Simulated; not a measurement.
Computed results, one entry a study.

**Convergence of a linear-scaling basis for twisted 2H-MoTe2/1T-TiSe2 bilayer, 21.79° (42 atoms)**

The cell holds 42 atoms: 7 Mo, 14 Te, 7 Ti and 14 Se. Cell: a = 9.339 Å, b = 9.339 Å, c = 26.040 Å, α = 90.0°, β = 90.0°, γ = 120.0°. It derives from Te2Mo and TiSe2. 2H-MoTe2 (a = 3.52 A) under 1T-TiSe2 (a = 3.54 A), bilayer, commensurate cell of 7 unit cells a layer, twist 21.79 deg, both strained to the mean lattice constant; facing atoms 3.34 A apart; 16 A of vacuum; flat layers, displaced by a Gaussian of 0.01 A. Regions: layer 1, 21 atoms (7 Mo and 14 Te); layer 2, 21 atoms (7 Ti and 14 Se). Vacuum lies along c.

| Property | Result |
| --- | --- |
| method | Kohn-Sham DFT, PBE+D4, PAW (set soft_2, large core), plane waves (and 3 further levels or steps) |
| program | unnamed code |
| settings of one run | cutoff 420 eV, 3×3×1 k-mesh, Fermi-Dirac occupations, smearing width 0.025 eV, threads 4, repeats 1×1×1, PAW set soft 2 |
| cost | 9 runs, 41 min in all on 4 threads of Arm Neoverse V1, shared host (the runs of this entry) |
| notes | The program’s warnings: datasets by core and slots ram shed. 7 levels are partly filled, by over 2 % (on the run’s k-points): no clear gap opens at this level. Levels of broken or missing bonds inside a gap of the host would look the same. The geometry was built by rule, was displaced at random and isn’t relaxed at this level: its force components are 0.12 eV/Å r.m.s. Beside vacuum, support functions can miss their usual error bounds without a warning. The main run has no spin polarisation, so moments on Ti can’t form in it, and no Hubbard term. No spin–orbit coupling is included, so levels derived from the heavy atoms are approximate. |
| free energy per atom | -3751.4328 eV/atom |
| r.m.s. force component | 0.118 eV/Å |
| wall time of the 9 DFT runs | 41 min |

Against plane waves at 420 eV, the forces differ by 2.1 meV/Å (1.8 %) with support functions medium, and by 1.2 meV/Å in the closest run (support functions medium, radius 5.18 Å). Differences between support functions and plane waves include what basis error the plane-wave run still has.

[Hosts, paths, dates, database ids (printed as entryN), source tags and the programs' standing remarks are cut or masked in the printed files.]
